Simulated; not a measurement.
# Stack of 2H-MoSSe under 2H-MoS2, upper layer turned by 180° in a perpendicular field, part 2 of 2

Aim: how the stack of 2H-MoSSe under 2H-MoS2, upper layer turned by 180° screens a field along its normal, and what the field does to its bands. A positive field points along +c.

Plane-wave DFT, PBE-D3(BJ), built-in PAW.

So far. Step 2 (Relaxing the slab): The lattice constant a goes from 3.215 to 3.183 Å.

**3. Atoms held, field 0, start network**

A sawtooth potential applies the field, turning back in the middle of the vacuum. With the dipole correction the typed value is the field outside the slab. The induced dipole is small, so the SCF threshold is tight.

The cell differs from the one that the last finished run ended in (c 50.356 → 27.297 Å).

input.yaml reads:

```yaml
crystal:
  lattice:
    - [3.1827028764, 0.0, 0.0]
    - [-1.5913514382, 2.7563015437, 0.0]
    - [0.0, 0.0, 27.2966699085]
  atoms:
    - { symbol: Se, position: [0.3333333333, 0.6666666667, 0.3297105482] }
    - { symbol: Mo, position: [0.0, 0.0, 0.3927655013] }
    - { symbol: S, position: [0.3333333333, 0.6666666667, 0.4492848652] }
    - { symbol: S, position: [0.0, 0.0, 0.5562619281] }
    - { symbol: Mo, position: [0.3333333333, 0.6666666667, 0.6132485575] }
    - { symbol: S, position: [0.0, 0.0, 0.6702894518] }
kpoints:
  mp_grid: { grid: [18, 18, 1] }
  band_path:
    path: [[0, 0, 0], [0.5, 0, 0], [0.33333333, 0.33333333, 0], [0, 0, 0]]
    npoints: 16
hamiltonian:
  xc: pbe
  dispersion: d3bj
scf:
  occupations: { method: fermi_dirac, width: 0.02585 }
  convergence: { dr2_threshold: 1.0e-10 }
efield:
  axis: 3
  dipole_correction: true
  ramp_position: 0.97
  ramp_width: 0.06
  amplitude: 0
output:
  dos: { projected: true, e_range: [-6, 5] }
  write_potential: true
  write_density: true
  volumetric_format: npy
  elf: true
```

Launch:

```
dft run input.yaml --threads 2 --pin off --max-ram 3072MiB --backend cpu --events-out ev --progress --plain --runs-dir out
```

Numbers of over 12 decimals in the logs are rounded to 6 here.

Output:

```text
[...]
Crystal: 6 atoms, lattice volume = 239.460 Å³
Basis set: ecut = 420 eV, 4723 PW (Γ)
Bands: 38, of which v1, the nominal top of the filled ones, is band 31 counted from 1 (30 counted from 0)
Symmetry: 6 space group operations
[...]
k-points: 37 of 324 (time reversal used)
[...]
SCF iter   1: F=—  HF=-18094.522487 eV  |F-HF|=—  |Δ(HF+E_count)|=         —  Δρ=4.87e-3  dr2=3.69e-1  ethr=1.77e-3  p=-0.060 e·Å  D=-4.53e-2 V/Å  ΔV_dip=1.24 eV  dr2_dipole=2.39e-2  V_vac-E_F(+/−)=4.96/3.72 eV  ⟨swp⟩=10.1  Hψ=6883  notcnv=0
efield: sawtooth ramp at fractional position 0.9700 (set: `efield.ramp_position`, or a place that a band, a saddle search or an elastic batch's reference lends), width 0.0600; the density the first Hamiltonian is built on has a dipole p = -0.060 e·Å; the dipole correction subtracts the counter field D = -4.53e-2 V/Å, which shifts the + side's vacuum level by +1.24 eV against the − side's; the planar-averaged density in the ramp window peaks in size at 1.5e-5 e/Å³
[...]
SCF iter   2: F=—  HF=-18094.517826 eV  |F-HF|=—  |Δ(HF+E_count)|=   4.66e-3  Δρ=3.69e-3  dr2=1.73e-1  ethr=5.95e-4  p=-0.028 e·Å  D=-2.12e-2 V/Å  ΔV_dip=0.58 eV  dr2_dipole=1.42e-2  V_vac-E_F(+/−)=4.96/4.38 eV  ⟨swp⟩=2.9  Hψ=2191  notcnv=0  defer=61
[...]
SCF iter  14: F=-18094.507862 eV  HF=-18094.507862 eV  |F-HF|=2.91e-11  |Δ(HF+E_count)|=  5.09e-11  Δρ=7.38e-8  dr2=5.32e-11  ethr=1.00e-12  p=-0.038 e·Å  D=-2.85e-2 V/Å  ΔV_dip=0.78 eV  dr2_dipole=5.53e-12  V_vac-E_F(+/−)=4.90/4.12 eV  ⟨swp⟩=1.1  Hψ=2994  notcnv=0
SCF 1 converged in 14 iterations: F = -18094.507862 eV  dr2 = 5.32e-11
[...]
NSCF: frozen V_eff on 49 k-points
efield: sawtooth ramp at fractional position 0.9700 (kept from the solve that this one continues, or follows in the run), width 0.0600; the density the first Hamiltonian is built on has a dipole p = -0.038 e·Å; the dipole correction subtracts the counter field D = -2.85e-2 V/Å, which shifts the + side's vacuum level by +0.78 eV against the − side's; the planar-averaged density in the ramp window peaks in size at 5.9e-6 e/Å³
WARN: The output density's exchange-correlation potential varies sharply where the density is thin. Do not read a vacuum level from v_tot or v_xc, or from such a field of the output density. On a cell that repeats whose density bears no net charge and no dipole along the vacuum's axis use v_es (v_loc + v_h of the components); under efield.dipole_correction with no amplitude use v_es + v_field, which holds any externa [...]
SCF converged after 14 iterations
Free energy (F): -18094.507862 eV
[...]
Internal energy: -18094.507862 eV  (E = F + TS)
E sigma→0 (E₀):  -18094.507862 eV
Fermi energy:    3.015943 eV
Dipole field:    D = -0.028480 V/Å  (p = -0.037688 e·Å, saw-weighted, corrected)
Work function:   Φ+ = 4.9002 eV   Φ− = 4.1228 eV
Levels:          The Fermi level and band energies are counted from a zero that moves with the ramp; work functions are not
[...]
--- Band table (eV; the first three rows and the last of 37) ---
  k-point 0: bands = [... 27 lower, 0.8809, 0.8809, 1.6547, 2.5419, 4.7147, 4.7147, 4.8693, 4.8693, ... 3 higher]
  k-point 1: bands = [... 27 lower, 0.8139, 0.8993, 1.6585, 2.4712, 4.6564, 4.7901, 4.8085, 4.8761, ... 3 higher]
  k-point 2: bands = [... 27 lower, 0.8068, 0.9393, 1.6416, 2.2430, 4.5215, 4.5439, 4.6023, 4.7437, ... 3 higher]
  k-point 36: bands = [... 27 lower, -0.2199, -0.1184, 1.8979, 1.9787, 3.6134, 3.7415, 4.5085, 5.1815, ... 3 higher]
```

Elapsed: 77 s, on 2 threads of Intel Xeon at 2.50GHz (Skylake/Cascade Lake), shared host; peak memory 0.71 GiB; 2.3 min of CPU time.

Reading the cycles: dr2 is the Hartree energy of the density residual (eV), the measure of convergence; HF is the Harris–Foulkes estimate of the energy, which meets the free energy F at convergence.

Numbers from this step:

* gap on the k-mesh: 0.9969 eV
* dipole along the normal: -0.03769 e·Å
* gap along the path: 0.9969 eV
* smallest direct gap along the path: 1.635 eV
* step between the vacuum levels: 0.7774 eV
* ionisation energy, upper face: 5.374 eV
* electron affinity, upper face: 4.377 eV
* ionisation energy, lower face: 4.597 eV
* gap, the smaller of path and mesh: 0.9969 eV

Running mean over a fixed 2.7 Å (it still follows the layers) of the planar mean; the ramp of the sawtooth is left out. Electron's electrostatic potential energy less the Fermi level against z:

```csv
z (Å),electron's electrostatic potential energy less the Fermi level (eV)
3.5,4.12
4.0,4.12
4.5,4.12
5.0,4.12
5.5,4.11
6.0,4.07
6.5,3.89
7.0,3.08
7.5,1.35
8.0,-0.598
8.5,-2.54
9.0,-5.11
9.5,-8.79
10.0,-10.8
10.5,-11.2
11.0,-11.6
11.5,-11.4
12.0,-8.33
12.5,-4.37
13.0,-2.05
13.5,-1.05
14.0,-1.10
14.5,-2.19
15.0,-4.68
15.5,-8.70
16.0,-11.5
16.5,-11.7
17.0,-11.7
17.5,-11.5
18.0,-8.49
18.5,-4.44
19.0,-1.73
19.5,0.682
20.0,3.09
20.5,4.49
21.0,4.81
21.5,4.88
22.0,4.90
22.5,4.90
23.0,4.90
23.5,4.90
24.0,4.90
```

The density of states has structure finer than the step of the table below, so its rows give means over 0.2 eV, whole bins alone (the curve runs from -6 to 1.72 eV). Peaks (eV: height): -4.84: 11.1, -4.73: 14.7, -4.10: 14.0, -2.20: 9.89, 1.17: 14.7, 1.42: 14.7, 1.55: 11.7.

The density of states by energy, zero at the Fermi level of the run, which the smearing sets inside the gap; means over each step:

energy (eV), density of states (states/eV a cell) and a bar:
```
     -5.8        4.4 ##############
     -5.6        1.7 #####
     -5.4        1.6 #####
     -5.2        4.5 ##############
     -5.0        5.3 #################
     -4.8        8.7 ###########################
     -4.6        3.7 ############
     -4.4        5.1 ################
     -4.2        6.7 #####################
     -4.0        6.9 ######################
     -3.8        4.0 #############
     -3.6        3.3 ##########
     -3.4        3.9 ############
     -3.2        4.9 ################
     -3.0        5.7 ##################
     -2.8        6.6 #####################
     -2.6        5.7 ##################
     -2.4        5.0 ################
     -2.2        5.4 #################
     -2.0        3.1 ##########
     -1.8        5.3 #################
     -1.6        6.3 ####################
     -1.4        4.5 ##############
     -1.2        1.8 ######
     -1.0        0.4 #
     -0.8        0.3 #
     -0.6        0.3 #
     -0.4        0.0 
     -0.2        0.0 
      0.0        0.0 
      0.2        0.0 
      0.4        0.0 
      0.6        1.6 #####
      0.8        4.0 #############
      1.0        5.2 ################
      1.2        9.0 ############################
      1.4        8.8 ############################
      1.6        9.5 ##############################
```

Projected DOS per atom over height of the atomic layer and energy from the Fermi level. Layers: Se Mo S S Mo S from below.

Ten even steps from '_' (0.00 states/eV) to '@' (3.18 states/eV), each cell a mean:
```
::%%::::@@--
::##....%%::
..++____--__
__..________
____________
____________
____________
____________
__--____::__
..++::..++..
..::__..--..
----..--..--
----::--..--
--..::------
..--::..::..
..::::..::..
::----------
::::::::::::
------------
::::::::::::
____________
::::::::::::
```
Columns: height of the atomic layer (Å) from 9 to 18.3 (not evenly spaced); rows upwards: energy from the Fermi level (eV) from -5.96 to 1.69.

The electronic bands at the labelled points (eV, zero at the Fermi level of the run, which the smearing sets inside the gap):

```csv
point,band 28,band 29,band 30,band 31,band 32,band 33,band 34,band 35
Γ,-2.14,-2.14,-1.36,-0.47,1.70,1.70,1.85,1.85
halfway,-2.36,-2.32,-1.84,-1.72,0.79,1.23,1.26,1.41
M,-2.06,-1.79,-1.67,-1.66,1.18,1.23,1.55,1.74
halfway,-3.15,-2.84,-1.42,-1.27,1.05,1.11,1.87,1.93
K,-3.24,-3.13,-1.12,-1.04,0.60,0.73,1.49,2.17
halfway,-2.28,-2.08,-1.84,-1.68,0.52,0.95,1.33,1.43
Γ,-2.14,-2.14,-1.36,-0.47,1.70,1.70,1.85,1.85
```

Valence density in the ca plane at fractional y = 0.667, with atoms of Se and S and Mo within 0.2 Å of it. It is the smooth field of the valence electrons, not physical close to the nuclei.

Ten steps, logarithmic in the rise over the least value, from '0' (0 e/Å³) to '9' (25 e/Å³), each cell a mean:
```
00000000000000000001111232211100000122211111
00000000000000000001111232211100000122211111
00000000000000000012221122222211000112222222
00000000000000000134532111233332100011135553
00000000000000001258963111233232100001246764
00000000000000001259973111232233100001246765
00000000000000000135642111233332100011135653
00000000000000000112222122222211000112222322
```
Columns run along c (16.0 Å, from fractional 0.07 to 0.65 of the cell), rows up along a (3.2 Å). Atoms in or near the plane, at fractional coordinates: Se at (0.33, 0.33), S at (0.45, 0.33), Mo at (0.61, 0.33).

Electrostatic potential energy in the ca plane at fractional y = 0.667, with atoms of Se and S and Mo within 0.2 Å of it. With pseudopotentials it is smooth inside the atoms' cores, unlike the true potential.

Ten even steps from '0' (-44 eV) to '9' (7 eV), each cell a mean:
```
99999999999999999999998755789999999877888888
99999999999999999999998755789999999877888888
99999999999999999987788877888889999988887678
99999999999999999865557888863358999999851015
99999999999999999757755898732226999999720001
99999999999999999757765898722326999999720001
99999999999999999855557888852248999999841004
99999999999999999987678877887789999988876567
```
Columns run along c (16.0 Å, from fractional 0.07 to 0.65 of the cell; values clipped at the 3rd and 97th percentile), rows up along a (3.2 Å). Atoms in or near the plane, at fractional coordinates: Se at (0.33, 0.33), S at (0.45, 0.33), Mo at (0.61, 0.33).

ELF in the ca plane at fractional y = 0.667, with atoms of Se and S and Mo within 0.2 Å of it. It is the smooth field of the valence electrons, not physical close to the nuclei.

Ten even steps from '0' (0.00) to '9' (0.93), each cell a mean:
```
00000000000000000123331233123321015788753235
00000000000000000112321233112210015788753235
00000000000000024667764222257775102577632223
00000000000001368888777422588899500234336763
00000000000002579984257423672289810012267576
00000000000002579984257423672289820012267576
00000000000001368987677422687799600133236763
00000000000000125677775222368876202566532322
```
Columns run along c (16.0 Å, from fractional 0.07 to 0.65 of the cell), rows up along a (3.2 Å). Atoms in or near the plane, at fractional coordinates: Se at (0.33, 0.33), S at (0.45, 0.33), Mo at (0.61, 0.33).

The gap is 1.00 eV, with the valence edge 5.37 eV and the conduction edge 4.38 eV under the upper vacuum level.

**4. Atoms held, field 0.1 V/Å**

Edit input.yaml of step 3 so:

```diff
@@ -26,7 +26,6 @@
   dipole_correction: true
-  ramp_position: 0.97
-  ramp_width: 0.06
-  amplitude: 0
+  ramp_position: 0.9542
+  ramp_width: 0.0861
+  amplitude: 0.1
 output:
-  dos: { projected: true, e_range: [-6, 5] }
   write_potential: true
@@ -34,2 +33 @@
   volumetric_format: npy
-  elf: true
```

Output:

```text
[...]
Crystal: 6 atoms, lattice volume = 239.460 Å³
Basis set: ecut = 420 eV, 4723 PW (Γ)
Bands: 38, of which v1, the nominal top of the filled ones, is band 31 counted from 1 (30 counted from 0)
Symmetry: 6 space group operations
[...]
k-points: 37 of 324 (time reversal used)
[...]
k-point 0: bands = [... 27 lower, 0.8394, 0.8394, 1.6660, 2.5513, 4.7561, 4.7561, 4.8452, 4.8452, ... 3 higher]
  k-point 1: bands = [... 27 lower, 0.7722, 0.8580, 1.6714, 2.4803, 4.7013, 4.7765, 4.8199, 4.8917, ... 3 higher]
  k-point 2: bands = [... 27 lower, 0.7968, 0.9349, 1.6561, 2.2522, 4.4812, 4.5895, 4.6148, 4.7649, ... 3 higher]
  k-point 36: bands = [... 27 lower, -0.2472, -0.0783, 1.8849, 1.9951, 3.6585, 3.7005, 4.4863, 5.2081, ... 3 higher]
[key lines of the parts left out:]
SCF converged after 16 iterations
Free energy (F): -18094.506655 eV
Fermi energy:    3.006087 eV
Dipole field:    D = 0.010241 V/Å  (p = 0.013553 e·Å, saw-weighted, corrected)
```

The job ended after 74 s (2 threads; peak memory 0.69 GiB).

The dipole is 0.0136 e·Å, 0.0512 e·Å from its value without field, and the gap 0.958 eV.

**5. Atoms held, field -0.1 V/Å**

Edit input.yaml of step 4 so:

```diff
@@ -28,3 +28,3 @@
   ramp_width: 0.0861
-  amplitude: 0.1
+  amplitude: -0.1
 output:
```

Output:

```text
[...]
Crystal: 6 atoms, lattice volume = 239.460 Å³
Basis set: ecut = 420 eV, 4723 PW (Γ)
Bands: 38, of which v1, the nominal top of the filled ones, is band 31 counted from 1 (30 counted from 0)
Symmetry: 6 space group operations
[...]
k-points: 37 of 324 (time reversal used)
[...]
k-point 0: bands = [... 27 lower, 0.9260, 0.9260, 1.6459, 2.5391, 4.6745, 4.6745, 4.8825, 4.8825, ... 3 higher]
  k-point 1: bands = [... 27 lower, 0.8592, 0.9452, 1.6480, 2.4687, 4.6143, 4.7541, 4.8131, 4.8553, ... 3 higher]
  k-point 2: bands = [... 27 lower, 0.7989, 0.9675, 1.6290, 2.2413, 4.4965, 4.5408, 4.6122, 4.7144, ... 3 higher]
  k-point 36: bands = [... 27 lower, -0.1865, -0.1537, 1.8770, 2.0032, 3.5719, 3.7862, 4.5302, 5.1624, ... 3 higher]
[key lines of the parts left out:]
SCF converged after 16 iterations
Free energy (F): -18094.514192 eV
Fermi energy:    3.026205 eV
Dipole field:    D = -0.067189 V/Å  (p = -0.088914 e·Å, saw-weighted, corrected)
```

It took 71 s on 2 threads; peak memory 0.69 GiB.

The dipole is -0.0889 e·Å, -0.0512 e·Å from its value without field, and the gap 1.027 eV.

**6. Response, atoms held**

This step: plane-wave DFT, PBE-D3(BJ), built-in PAW; response to a field along the normal, atoms held.

The dipoles give the slope, and the difference of two potentials shows where the field is screened.

This step gave:

```
equivalent conductor thickness p/(ε₀AE) : 10.57 Å
distance between the outer atoms        : 9.297 Å
```

The dipole of the cell by applied field:

```csv
applied field (V/Å),dipole of the cell (e·Å)
-0.1000,-0.0889
0.0000,-0.0377
0.1000,0.0136
```

Local field over the applied field, running mean. From the potentials at -0.1 and 0.1 V/Å; running mean over 2.8 Å. Table of local field over applied field by z:

z (Å), local field over applied field and a bar:
```
      4.5      0.998 ##############################
      5.0      0.994 ##############################
      5.5      0.982 #############################
      6.0      0.952 #############################
      6.5      0.883 ##########################
      7.0      0.762 #######################
      7.5      0.609 ##################
      8.0      0.445 #############
      8.5      0.284 ########
      9.0      0.156 ####
      9.5      0.077 #
     10.0      0.044 
     10.5      0.032 
     11.0      0.039 
     11.5      0.064 #
     12.0      0.107 ##
     12.5      0.172 ####
     13.0      0.229 ######
     13.5      0.256 #######
     14.0      0.255 #######
     14.5      0.225 ######
     15.0      0.166 ####
     15.5      0.103 ##
     16.0      0.061 #
     16.5      0.041 
     17.0      0.043 
     17.5      0.070 #
     18.0      0.134 ###
     18.5      0.247 #######
     19.0      0.398 ###########
     19.5      0.562 ################
     20.0      0.719 #####################
     20.5      0.853 #########################
     21.0      0.938 ############################
     21.5      0.977 #############################
     22.0      0.992 ##############################
     22.5      0.997 ##############################
     23.0      0.999 ##############################
```

Electrons, planar mean, per unit field. Table of induced electron density by z:

```csv
z (Å),induced electron density (e/Å³ per V/Å)
4.5,7.1e-6
5.0,2.2e-5
5.5,6.7e-5
6.0,1.9e-4
6.5,5.2e-4
7.0,0.00129
7.5,0.00272
8.0,0.00354
8.5,0.00151
9.0,8.3e-4
9.5,4.7e-4
10.0,-7.1e-4
10.5,-2.8e-6
11.0,2.2e-4
11.5,1.9e-4
12.0,-6.9e-4
12.5,-8.3e-4
13.0,-0.00202
13.5,-0.00103
14.0,0.00124
14.5,0.00195
15.0,7.9e-4
15.5,6.9e-4
16.0,-2.9e-4
16.5,-2.1e-4
17.0,1.8e-4
17.5,3.7e-4
18.0,-9.2e-4
18.5,-9.4e-4
19.0,-0.00306
19.5,-0.00326
20.0,-0.00168
20.5,-6.7e-4
21.0,-2.5e-4
21.5,-8.4e-5
22.0,-2.7e-5
22.5,-8.6e-6
23.0,-2.7e-6
```

The smaller of the gaps on the path and on the k-mesh, counted as 0 under 0.03 eV. Gap against applied field:

```csv
applied field (V/Å),gap (eV)
-0.1000,1.03
0.0000,0.997
0.1000,0.958
```

By hand: between -0.1 and 0.1 V/Å the dipole changes by 0.1025 e·Å, a slope of 0.5123 e·Å²/V. A perfect conductor of thickness t has p = ε₀AEt, so t = 180.95 × 0.5123 / 8.772 = 10.57 Å (e/ε₀ = 180.95 V·Å, A in Å²).

The induced dipole is that of a conductor 10.57 Å thick.

**7. Summary of results**

| Property | Result |
| --- | --- |
| gap without field | 0.997 eV |
| ionisation energy, upper face | 5.37 eV |
| electron affinity, upper face | 4.38 eV |
| step between the vacuum levels | 0.777 eV |
| equivalent conductor thickness, atoms held | 10.6 Å |

The induced dipole equals that of a perfect conductor 10.57 Å thick, while the outer atoms lie 9.30 Å apart; an out-of-plane ε follows only once a thickness t is chosen, by 1 − 1/ε = 10.57 Å / t. The two faces differ: the vacuum level above lies 0.78 eV higher than the one below. The gap goes from 1.00 eV to 1.03 eV at -0.1 V/Å. Semilocal functionals give gaps that are too small, and excitons are not included. Spin-orbit coupling is left out, which matters for the bands of elements this heavy.

[Logs are printed without paths, hosts, clocks, repeated set-up lines and the standing remarks that a program may print on its own settings, such as how far it seeks lower states.]

[Hosts, paths, dates, database ids (printed as entryN), source tags and the programs' standing remarks are cut or masked in the printed files.]

[Maps of the electrostatic potential energy from the program leave out the sawtooth potential of an applied field or a dipole correction, so their vacuum need not be flat; planar profiles and work functions include it.]

[The density of states shown here was stored with 400 of the rows of the run's finer table, so its peaks can read low, often by over a quarter, or be missed, and its means over a window can be off by a tenth or more.]
